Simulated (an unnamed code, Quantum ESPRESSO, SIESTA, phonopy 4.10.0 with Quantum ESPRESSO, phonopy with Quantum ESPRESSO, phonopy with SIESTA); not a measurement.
## RbSrH2I (P4/mmm): what a setting does to phonons from forces

Wanted: convergence of finite-displacement phonons of RbSrH2I (P4/mmm).

Main program and level: Quantum ESPRESSO 7.5; DFT PBEsol, plane waves, GBRV ultrasoft pseudopotentials (first level).

The structure was built from a prototype and need not be the compound's stable phase.

## 1. The structure

Symmetry: P4/mmm, No. 123, tetragonal system. The conventional cell has a = 5.523 Å, b = 5.523 Å, c = 5.523 Å, α = 90.00°, β = 90.00°, γ = 90.00°. Nearest to Rb lie 8 H at 3.91 Å and 4 I at 3.91 Å. Nearest to Sr lie 4 H at 2.76 Å and 2 I at 2.76 Å. Nearest to H lie 2 Sr at 2.76 Å. I has 2 Sr at 2.76 Å and 8 H at 3.91 Å and 4 Rb at 3.91 Å nearest. Farther neighbours and most contacts between anions are not listed.

Coordinates:

```cif
data_structure
_symmetry_space_group_name_H-M 'P4/mmm'
_symmetry_Int_Tables_number 123
_cell_length_a 5.5225
_cell_length_b 5.5225
_cell_length_c 5.5225
_cell_angle_alpha 90.000
_cell_angle_beta 90.000
_cell_angle_gamma 90.000
_cell_volume 168.43
loop_
_atom_site_label
_atom_site_type_symbol
_atom_site_symmetry_multiplicity
_atom_site_Wyckoff_symbol
_atom_site_fract_x
_atom_site_fract_y
_atom_site_fract_z
_atom_site_occupancy
Rb1 Rb 1 a 0.00000 0.00000 0.00000 1
Sr1 Sr 1 d 0.50000 0.50000 0.50000 1
H1 H 2 e 0.50000 0.00000 0.50000 1
I1 I 1 c 0.50000 0.50000 0.00000 1
```

## 2. A probe with smearing

A cheap run with smearing and empty bands tells whether the crystal has a gap, which sets the smearing width and the k meshes later on.

This step: DFT PBEsol, scalar-relativistic, plane waves, PAW; PAW set soft_1 (unnamed code).

File input.yaml:

```yaml
crystal:
  lattice:
    - [5.52253333, 0.0, 0.0]
    - [0.0, 5.52253333, 0.0]
    - [0.0, 0.0, 5.52253333]
  atoms:
    - { symbol: Rb, position: [0.0, 0.0, 0.0] }
    - { symbol: Sr, position: [0.5, 0.5, 0.5] }
    - { symbol: H, position: [0.5, 0.0, 0.5] }
    - { symbol: H, position: [0.0, 0.5, 0.5] }
    - { symbol: I, position: [0.5, 0.5, 0.0] }
kpoints:
  mp_grid: { grid: [4, 4, 4] }
hamiltonian:
  xc: pbesol
  pseudopotentials: { kind: paw, paw: { folder: soft_1 }, xc_functional: pbe }
scf:
  occupations: { method: gaussian, width: 0.1 }
output:
  forces: true
  stress: true
  eigenvalues: true
```

Started as:

```bash
$ dft run input.yaml --threads 4 --pin off --max-ram 9216MiB --backend cpu --events-out ev --progress --plain --runs-dir out
```

Numbers of over 12 decimals in the logs are rounded to 6 here.

The program printed:

```text
Engine: dft, x86_64-unknown-linux-gnu
Pseudopotentials: kind: paw
Pseudopotential: Rb, paw, valence charge 9, recommended cutoff 420 eV (normal), soft_1/Rb.paw
Pseudopotential: Sr, paw, valence charge 10, recommended cutoff 420 eV (normal), soft_1/Sr.paw
Pseudopotential: H, paw, valence charge 1, recommended cutoff 420 eV (normal), soft_1/H.paw
Pseudopotential: I, paw, valence charge 17, recommended cutoff 420 eV (normal), soft_1/I.paw
Functional definition: PBEsol
  exchange = pbesol_x
  correlation = pbesol_c
Crystal: 5 atoms, lattice volume = 168.428 Å³
Basis set: ecut = 420 eV, 3287 PW (Γ), exchange–correlation on 80×80×80 points (8 copies of the dense FFT grid, shifted against one another)
Bands: 24, of which v1, the nominal top of the filled ones, is band 19 counted from 1 (18 counted from 0)
Symmetry: 16 space group operations
Space group: P4/mmm (ITA 123), of the structure as read, at distance tolerance 5.5e-5 Å
[...]
Σ components = -14175.018786   (vs F -14175.018786, Δ=0.00e0)
--- Forces (eV/Å), atoms counted from 1 ---
  atom   1  Rb    -0.00000000    -0.00000000     0.00000000
  atom   2  Sr    -0.00000000     0.00000000     0.00000000
  atom   3  H      0.00000000    -0.00000000     0.00000000
  atom   4  H      0.00000000     0.00000000     0.00000000
  atom   5  I      0.00000000     0.00000000     0.00000000
  max |Σ_I F_I| component: 1.03e-29 eV/Å
--- Stress (GPa, compression-positive) ---
       -3.427886       0.000000       0.000000
        0.000000      -3.427886       0.000000
        0.000000       0.000000      13.039894
  P = ⅓ Tr σ = 2.0614 GPa (20.614 kbar)
--- Band table (eV; the first three rows and the last of 18) ---
  k-point 0: bands = [... 15 lower, 0.3240, 0.8577, 1.1726, 2.2659, 6.3428, 6.3428, 6.6715, 7.1952]
  k-point 1: bands = [... 15 lower, 0.1982, 0.1982, 1.4249, 2.3397, 5.9698, 6.8421, 6.8421, 6.8760]
  k-point 2: bands = [... 15 lower, 0.0820, 0.0820, 1.6005, 2.4205, 5.3576, 6.4318, 7.3162, 7.3162]
  k-point 17: bands = [... 15 lower, -0.1347, -0.1347, 2.3883, 2.3883, 5.9810, 6.8835, 6.9638, 8.1170]
[key lines of the parts left out:]
SCF converged after 9 iterations
Free energy (F): -14175.018786 eV
Fermi energy:    3.881519 eV
```

It took 2 s on 4 threads of Intel Xeon at 2.70GHz, shared host; peak memory 0.49 GiB; 6.4 s of CPU time.

Worked out from the results:

```
pressure          : 2.061 GPa
gap on the k-mesh : 2.140 eV
volume per atom   : 33.69 Å³
```

A gap of 2.1 eV opens on this mesh, so the crystal is taken as an insulator; the start stands at 2.1 GPa.

## 3. The level's own cell, Quantum ESPRESSO PBEsol

A level has its own equilibrium cell, which is sought here; levels that aren't relaxed below take the first one's cell. Plane waves with GBRV ultrasoft potentials: the basis doesn't move with the atoms and converges with the cutoff.

This step: DFT PBEsol, plane waves, GBRV ultrasoft pseudopotentials (Quantum ESPRESSO 7.5).

File relax.py:

```python
import os
import numpy as np
from ase.io import read, write
from ase.calculators.espresso import Espresso, EspressoProfile
from ase.constraints import FixSymmetry
from ase.optimize import BFGS
from ase.filters import FrechetCellFilter

def calculator(label):
    return Espresso(profile=EspressoProfile(command='mpirun -n 4 pw.x -nk 4', pseudo_dir=os.path.abspath('pseudo')), directory=label,
                    pseudopotentials={'Rb': 'Rb.upf', 'Sr': 'Sr.upf', 'H': 'H.upf', 'I': 'I.upf'}, kpts=(4, 4, 4),
                    input_data=dict(ecutwfc=54.0, ecutrho=324.0, occupations='smearing', smearing='gaussian', degauss=0.002, conv_thr=1e-10,
                                    mixing_beta=0.7, electron_maxstep=200, tprnfor=True, tstress=True, disk_io='none'))

atoms = read('POSCAR')
atoms.set_constraint(FixSymmetry(atoms, symprec=1e-3))
atoms.calc = calculator('relax')
opt = BFGS(FrechetCellFilter(atoms), trajectory='relax.traj')
if not opt.run(fmax=0.002, steps=80):
    raise RuntimeError('relaxation not converged')
print('cell', atoms.cell.cellpar().round(4), 'volume per atom', round(atoms.get_volume() / len(atoms), 4))
```

File POSCAR:

```
Rb Sr H  I 
 1.0000000000000000
     5.5225333299999999    0.0000000000000000    0.0000000000000000
     0.0000000000000000    5.5225333299999999    0.0000000000000000
     0.0000000000000000    0.0000000000000000    5.5225333299999999
 Rb  Sr  H   I  
   1   1   2   1
Direct
  0.0000000000000000  0.0000000000000000  0.0000000000000000
  0.5000000000000000  0.5000000000000000  0.5000000000000000
  0.5000000000000000  0.0000000000000000  0.5000000000000000
  0.0000000000000000  0.5000000000000000  0.5000000000000000
  0.5000000000000000  0.5000000000000000  0.0000000000000000
```

Started as:

```bash
$ python relax.py
```

The program printed:

```text
[banners, grids, parts of the stress and lines that vanish by symmetry left out]
[clock times left out]
Step          Energy          fmax
BFGS:    0    -2595.452218        2.746813
BFGS:    1    -2595.570103        2.508812
BFGS:    2    -2596.044991        1.488426
BFGS:    3    -2596.348880        0.746130
[...]
BFGS:   12    -2596.800930        0.023926
BFGS:   13    -2596.801289        0.000985
cell [ 4.922   4.922   6.5118 90.     90.     90.    ] volume per atom 31.5513
```

The steps of the relaxation:

```csv
step,energy less that of the first step (eV),volume (Å³)
1,0.0000,168.43
2,-0.1179,169.06
3,-0.5928,171.99
4,-0.8967,174.56
5,-1.0785,176.70
6,-1.1761,178.27
7,-1.2126,178.78
8,-1.2272,178.35
9,-1.2425,176.88
10,-1.2671,173.24
11,-1.3049,166.51
12,-1.3439,157.65
13,-1.3487,156.79
14,-1.3491,157.76
```

```csv
cell as run,before,after,change
a (Å),5.523,4.922,-10.9 %
b (Å),5.523,4.922,-10.9 %
c (Å),5.523,6.512,+17.9 %
volume (Å³/atom),33.69,31.55,-6.3 %
```

The relaxed structure:

```cif
data_structure
_symmetry_space_group_name_H-M 'P 1'
_symmetry_Int_Tables_number 1
_cell_length_a 4.9220
_cell_length_b 4.9220
_cell_length_c 6.5118
_cell_angle_alpha 90.000
_cell_angle_beta 90.000
_cell_angle_gamma 90.000
_cell_volume 157.76
loop_
_atom_site_label
_atom_site_type_symbol
_atom_site_fract_x
_atom_site_fract_y
_atom_site_fract_z
_atom_site_occupancy
Rb1 Rb 0.00000 0.00000 0.00000 1
Sr2 Sr 0.50000 0.50000 0.50000 1
H3 H 0.50000 0.00000 0.50000 1
H4 H 0.00000 0.50000 0.50000 1
I5 I 0.50000 0.50000 0.00000 1
```

Numbers from this step:

- volume per atom: 31.55 Å³

The cutoff is raised for this step, since the stress converges more slowly than the forces and a low one would shrink the cell.

## 4. Forces on displaced atoms, Quantum ESPRESSO PBEsol (own cell)

At the zone centre all cells move alike, so single atoms of the unit cell are moved, by 0.02 Å along the few directions that symmetry leaves unlike. A plane-wave run of another program serves as the yardstick of the series.

File forces.py:

```python
import os
import numpy as np
from ase.io import read, write
from ase.calculators.espresso import Espresso, EspressoProfile
from glob import glob

def calculator(label):
    return Espresso(profile=EspressoProfile(command='mpirun -n 4 pw.x -nk 4', pseudo_dir=os.path.abspath('pseudo')), directory=label,
                    pseudopotentials={'Rb': 'Rb.upf', 'Sr': 'Sr.upf', 'H': 'H.upf', 'I': 'I.upf'}, kpts=(4, 4, 4),
                    input_data=dict(ecutwfc=40.0, ecutrho=240.0, occupations='smearing', smearing='gaussian', degauss=0.002, conv_thr=1e-10,
                                    mixing_beta=0.7, electron_maxstep=200, tprnfor=True, tstress=False, disk_io='none'))

forces = []
for name in sorted(glob('POSCAR-*')):
    atoms = read(name, format='vasp')
    atoms.calc = calculator(name.replace('POSCAR', 'disp'))
    forces.append(atoms.get_forces())
    print(name, 'energy', round(atoms.get_potential_energy(), 6), 'eV  largest force', round(float(abs(forces[-1]).max()), 5), 'eV/A', flush=True)
np.save('forces.npy', np.array(forces))
```

File POSCAR:

```
Rb Sr H  I 
 1.0000000000000000
     4.9220199999999998    0.0000000000000000    0.0000000000000000
     0.0000000000000000    4.9220199999999998    0.0000000000000000
     0.0000000000000000    0.0000000000000000    6.5117870999999985
 Rb  Sr  H   I  
   1   1   2   1
Direct
  0.0000000000000000  0.0000000000000000  0.0000000000000000
  0.5000000000000000  0.5000000000000000  0.4999999999999999
  0.5000000000000000  0.0000000000000000  0.4999999999999999
  0.0000000000000000  0.5000000000000000  0.4999999999999999
  0.5000000000000000  0.5000000000000000  0.0000000000000000
```

File displace.py:

```python
import phonopy
from phonopy.interface.calculator import read_crystal_structure, write_supercells_with_displacements

cell, info = read_crystal_structure('POSCAR', interface_mode='vasp')
ph = phonopy.Phonopy(cell, supercell_matrix=[1, 1, 1], primitive_matrix='P')
ph.generate_displacements(distance=0.02)
write_supercells_with_displacements('vasp', ph.supercell, ph.supercells_with_displacements)
ph.save('phonopy_disp.yaml')
print(len(ph.supercells_with_displacements), 'displaced supercells of', len(ph.supercell), 'atoms')
```

Started as:

```bash
$ python displace.py
$ python forces.py
```

The program printed:

```text
POSCAR-001 energy -2596.800148 eV  largest force 0.02569 eV/A
POSCAR-002 energy -2596.799481 eV  largest force 0.06471 eV/A
POSCAR-003 energy -2596.800045 eV  largest force 0.02997 eV/A
POSCAR-004 energy -2596.799628 eV  largest force 0.05672 eV/A
```

The largest force components lie between 0.026 and 0.065 eV/Å. The forces are taken at 40 Ry, well under the cutoff of the relaxation, so they carry a larger basis error.

## 5. From forces to phonons, Quantum ESPRESSO PBEsol (own cell)

Forces over shifts give the constants, symmetry fills in the rest, and the drift of the forces is removed so that the acoustic modes vanish at Γ.

File phonons.py:

```python
import numpy as np
import phonopy

ph = phonopy.load('phonopy_disp.yaml', produce_fc=False, is_nac=False)
f = np.load('forces.npy')
ph.forces = f - f.mean(axis=1, keepdims=True)
ph.produce_force_constants()
ph.symmetrize_force_constants()
ph.run_qpoints([[0, 0, 0]])
print('THz', np.round(ph.qpoints.frequencies[0], 3))
ph.set_irreps([0, 0, 0], degeneracy_tolerance=0.05)
ph.show_irreps()
```

Started as:

```bash
$ python phonons.py
```

The program printed:

```text
THz [-4.553 -2.721 -0.    -0.     0.     0.65   0.65   3.105  3.105  4.004
  8.597  9.697  9.697 26.725 26.725]

-------------------------------
  Irreducible representations
-------------------------------
q-point: [0. 0. 0.]
Point group: 4/mmm
Point group at q-point: 4/mmm

Original rotation matrices:

     1         2         3         4         5         6
 --------  --------  --------  --------  --------  --------
  1  0  0  -1  0  0   0 -1  0   0  1  0  -1  0  0   1  0  0
  0  1  0   0 -1  0   1  0  0  -1  0  0   0 -1  0   0  1  0
  0  0  1   0  0 -1   0  0  1   0  0 -1   0  0  1   0  0 -1

     7         8         9        10        11        12
 --------  --------  --------  --------  --------  --------
  0  1  0   0 -1  0   1  0  0  -1  0  0   0 -1  0   0  1  0
 -1  0  0   1  0  0   0 -1  0   0  1  0  -1  0  0   1  0  0
  0  0  1   0  0 -1   0  0 -1   0  0  1   0  0 -1   0  0  1

    13        14        15        16
 --------  --------  --------  --------
 -1  0  0   1  0  0   0  1  0   0 -1  0
  0  1  0   0 -1  0   1  0  0  -1  0  0
  0  0 -1   0  0  1   0  0 -1   0  0  1

Transformation matrix:

 1.000  0.000  0.000
 0.000  1.000  0.000
 0.000  0.000  1.000

Rotation matrices after transformation matrix:

     E         i        C4        S4        C2        sgh
 --------  --------  --------  --------  --------  --------
  1  0  0  -1  0  0   0 -1  0   0  1  0  -1  0  0   1  0  0
  0  1  0   0 -1  0   1  0  0  -1  0  0   0 -1  0   0  1  0
  0  0  1   0  0 -1   0  0  1   0  0 -1   0  0  1   0  0 -1

    C4        S4        C2'       sgv      C2''       sgd
 --------  --------  --------  --------  --------  --------
  0  1  0   0 -1  0   1  0  0  -1  0  0   0 -1  0   0  1  0
 -1  0  0   1  0  0   0 -1  0   0  1  0  -1  0  0   1  0  0
  0  0  1   0  0 -1   0  0 -1   0  0  1   0  0 -1   0  0  1

    C2'       sgv      C2''       sgd
 --------  --------  --------  --------
 -1  0  0   1  0  0   0  1  0   0 -1  0
  0  1  0   0 -1  0   1  0  0  -1  0  0
  0  0 -1   0  0  1   0  0 -1   0  0  1

Character table:

  1 (  -4.553): B2u
    ( 1,   0.0) ( 1, 180.0) ( 1, 180.0) ( 1,   0.0) ( 1,   0.0) ( 1, 180.0)
    ( 1, 180.0) ( 1,   0.0) ( 1, 180.0) ( 1,   0.0) ( 1,   0.0) ( 1, 180.0)
    ( 1, 180.0) ( 1,   0.0) ( 1,   0.0) ( 1, 180.0)

  2 (  -2.721): A2u
    ( 1,   0.0) ( 1, 180.0) ( 1,   0.0) ( 1, 180.0) ( 1,   0.0) ( 1, 180.0)
    ( 1,   0.0) ( 1, 180.0) ( 1, 180.0) ( 1,   0.0) ( 1, 180.0) ( 1,   0.0)
    ( 1, 180.0) ( 1,   0.0) ( 1, 180.0) ( 1,   0.0)

  3 (  -0.000): Not found. Try adjusting tolerance value in IRREPS.
    ( 3,   0.0) ( 3, 180.0) ( 1,   0.0) ( 1, 180.0) ( 1, 180.0) ( 1,   0.0)
    ( 1,   0.0) ( 1, 180.0) ( 1, 180.0) ( 1,   0.0) ( 1, 180.0) ( 1,   0.0)
    ( 1, 180.0) ( 1,   0.0) ( 1, 180.0) ( 1,   0.0)

  6 (   0.650): Eu
    ( 2,   0.0) ( 2, 180.0) ( 0,   0.0) ( 0,   0.0) ( 2, 180.0) ( 2,   0.0)
    ( 0,   0.0) ( 0,   0.0) ( 0,   0.0) ( 0,   0.0) ( 0,   0.0) ( 0,   0.0)
    ( 0,   0.0) ( 0,   0.0) ( 0,   0.0) ( 0,   0.0)

  8 (   3.105): Eu
    ( 2,   0.0) ( 2, 180.0) ( 0,   0.0) ( 0,   0.0) ( 2, 180.0) ( 2,   0.0)
    ( 0,   0.0) ( 0,   0.0) ( 0,   0.0) ( 0,   0.0) ( 0,   0.0) ( 0,   0.0)
    ( 0,   0.0) ( 0,   0.0) ( 0,   0.0) ( 0,   0.0)

 10 (   4.004): A2u
    ( 1,   0.0) ( 1, 180.0) ( 1,   0.0) ( 1, 180.0) ( 1,   0.0) ( 1, 180.0)
    ( 1,   0.0) ( 1, 180.0) ( 1, 180.0) ( 1,   0.0) ( 1, 180.0) ( 1,   0.0)
    ( 1, 180.0) ( 1,   0.0) ( 1, 180.0) ( 1,   0.0)

 11 (   8.597): A2u
    ( 1,   0.0) ( 1, 180.0) ( 1,   0.0) ( 1, 180.0) ( 1,   0.0) ( 1, 180.0)
    ( 1,   0.0) ( 1, 180.0) ( 1, 180.0) ( 1,   0.0) ( 1, 180.0) ( 1,   0.0)
    ( 1, 180.0) ( 1,   0.0) ( 1, 180.0) ( 1,   0.0)

 12 (   9.697): Eu
    ( 2,   0.0) ( 2, 180.0) ( 0,   0.0) ( 0,   0.0) ( 2, 180.0) ( 2,   0.0)
    ( 0,   0.0) ( 0,   0.0) ( 0,   0.0) ( 0,   0.0) ( 0,   0.0) ( 0,   0.0)
    ( 0,   0.0) ( 0,   0.0) ( 0,   0.0) ( 0,   0.0)

 14 (  26.725): Eu
    ( 2,   0.0) ( 2, 180.0) ( 0,   0.0) ( 0,   0.0) ( 2, 180.0) ( 2,   0.0)
    ( 0,   0.0) ( 0,   0.0) ( 0,   0.0) ( 0,   0.0) ( 0,   0.0) ( 0,   0.0)
    ( 0,   0.0) ( 0,   0.0) ( 0,   0.0) ( 0,   0.0)
```

Numbers from this step:

```yaml
highest_optical_zone_centre_mode_no_lo_to_term: 891.5 cm⁻¹
lowest_optical_zone_centre_mode: -151.9 cm⁻¹
```

No LO-TO term; unit eigenvectors of the mass-weighted matrix. The modes at Γ (shares of kinetic energy by element, %) (negative means imaginary):

```csv
mode,frequency (cm⁻¹),Rb %,Sr %,H %,I %
1,-151.9,0,0,100,0
2,-90.8,67,8,9,16
3,0.0,28,29,1,42
4,0.0,28,29,1,42
5,0.0,28,29,1,42
6,21.7,12,67,3,18
7,21.7,12,67,3,18
8,103.6,59,0,0,40
9,103.6,59,0,0,40
10,133.6,0,59,0,40
11,286.8,5,3,90,2
12,323.5,0,3,97,0
13,323.5,0,3,97,0
14,891.5,0,1,99,0
15,891.5,0,1,99,0
```

Displacements in mode 1 (-151.9 cm⁻¹), the largest set to 1:
```
Rb1  0.00  0.00  0.00
Sr2  0.00  0.00  0.00
H3   0.00  0.00  1.00
H4   0.00  0.00 -1.00
I5   0.00  0.00  0.00
```

Displacements in mode 12 (323.5 cm⁻¹), the largest set to 1:
```
Rb1  0.00  0.01  0.00
Sr2  0.00 -0.02  0.00
H3  -0.01  0.07  0.00
H4   0.00  1.00  0.00
I5   0.00  0.00  0.00
```

The lowest optical mode at Γ is imaginary, 152i cm⁻¹.

## 6. Forces on displaced atoms, k mesh 8×8×5

Forces are sums over the zone, so the k mesh is scanned at a fixed cell. Strictly confined atomic orbitals (DZ) keep the basis small; forces then carry an error of the basis and a ripple from the real-space grid.

This step: DFT PBEsol, numerical atomic orbitals (DZ), PseudoDojo norm-conserving pseudopotentials converted to PSML (SIESTA 5.4.2).

File forces.py:

```python
import os
import numpy as np
from ase.io import read, write
from ase.units import Rydberg
from ase.calculators.siesta import Siesta
from ase.calculators.siesta.parameters import Species
from glob import glob

def calculator(label):
    return Siesta(label='siesta', directory=label, command='mpirun -n 4 siesta < PREFIX.fdf > PREFIX.out', xc='PBEsol', basis_set='DZ',
                  energy_shift=0.002 * Rydberg, mesh_cutoff=800 * Rydberg, spin='non-polarized', pseudo_path=os.path.abspath('pseudo'), symlink_pseudos=True,
                  species=[Species(symbol=e, basis_set='DZ', pseudopotential=e + '.psml') for e in ['Rb', 'Sr', 'H', 'I']],
                  fdf_arguments={'kgrid.MonkhorstPack': ['8 0 0 0.0', '0 8 0 0.0', '0 0 5 0.0'], 'SCF.DM.Tolerance': 1e-6, 'MaxSCFIterations': 200, 'SCF.MustConverge': True,
                                 'ElectronicTemperature': '0.01 eV', 'SCF.Mixer.Weight': 0.2, 'SCF.Mixer.History': 8, 'Diag.ParallelOverK': True,
                                 'Grid.CellSampling': ['0.5 0.5 0.0', '0.5 0.0 0.5', '0.0 0.5 0.5']})

forces = []
for name in sorted(glob('POSCAR-*')):
    atoms = read(name, format='vasp')
    atoms.calc = calculator(name.replace('POSCAR', 'disp'))
    forces.append(atoms.get_forces())
    print(name, 'energy', round(atoms.get_potential_energy(), 6), 'eV  largest force', round(float(abs(forces[-1]).max()), 5), 'eV/A', flush=True)
np.save('forces.npy', np.array(forces))
```

POSCAR is that of step 4.

displace.py is that of step 4.

Started as:

```bash
$ python displace.py
$ python forces.py
```

The program printed:

```text
POSCAR-001 energy -2051.620125 eV  largest force 0.03495 eV/A
POSCAR-002 energy -2051.618768 eV  largest force 0.13885 eV/A
POSCAR-003 energy -2051.619949 eV  largest force 0.05559 eV/A
POSCAR-004 energy -2051.619314 eV  largest force 0.09896 eV/A
```

The largest force components lie between 0.035 and 0.14 eV/Å.

(Part 1 of 3 ends here.)

[Host names and launcher messages were left out of these logs when they were recorded.]

[Logs are printed without paths, hosts, clocks, repeated set-up lines and the standing remarks that a program may print on its own settings, such as how far it seeks lower states.]

[Hosts, paths, dates, database ids (printed as entryN), source tags and the programs' standing remarks are cut or masked in the printed files.]
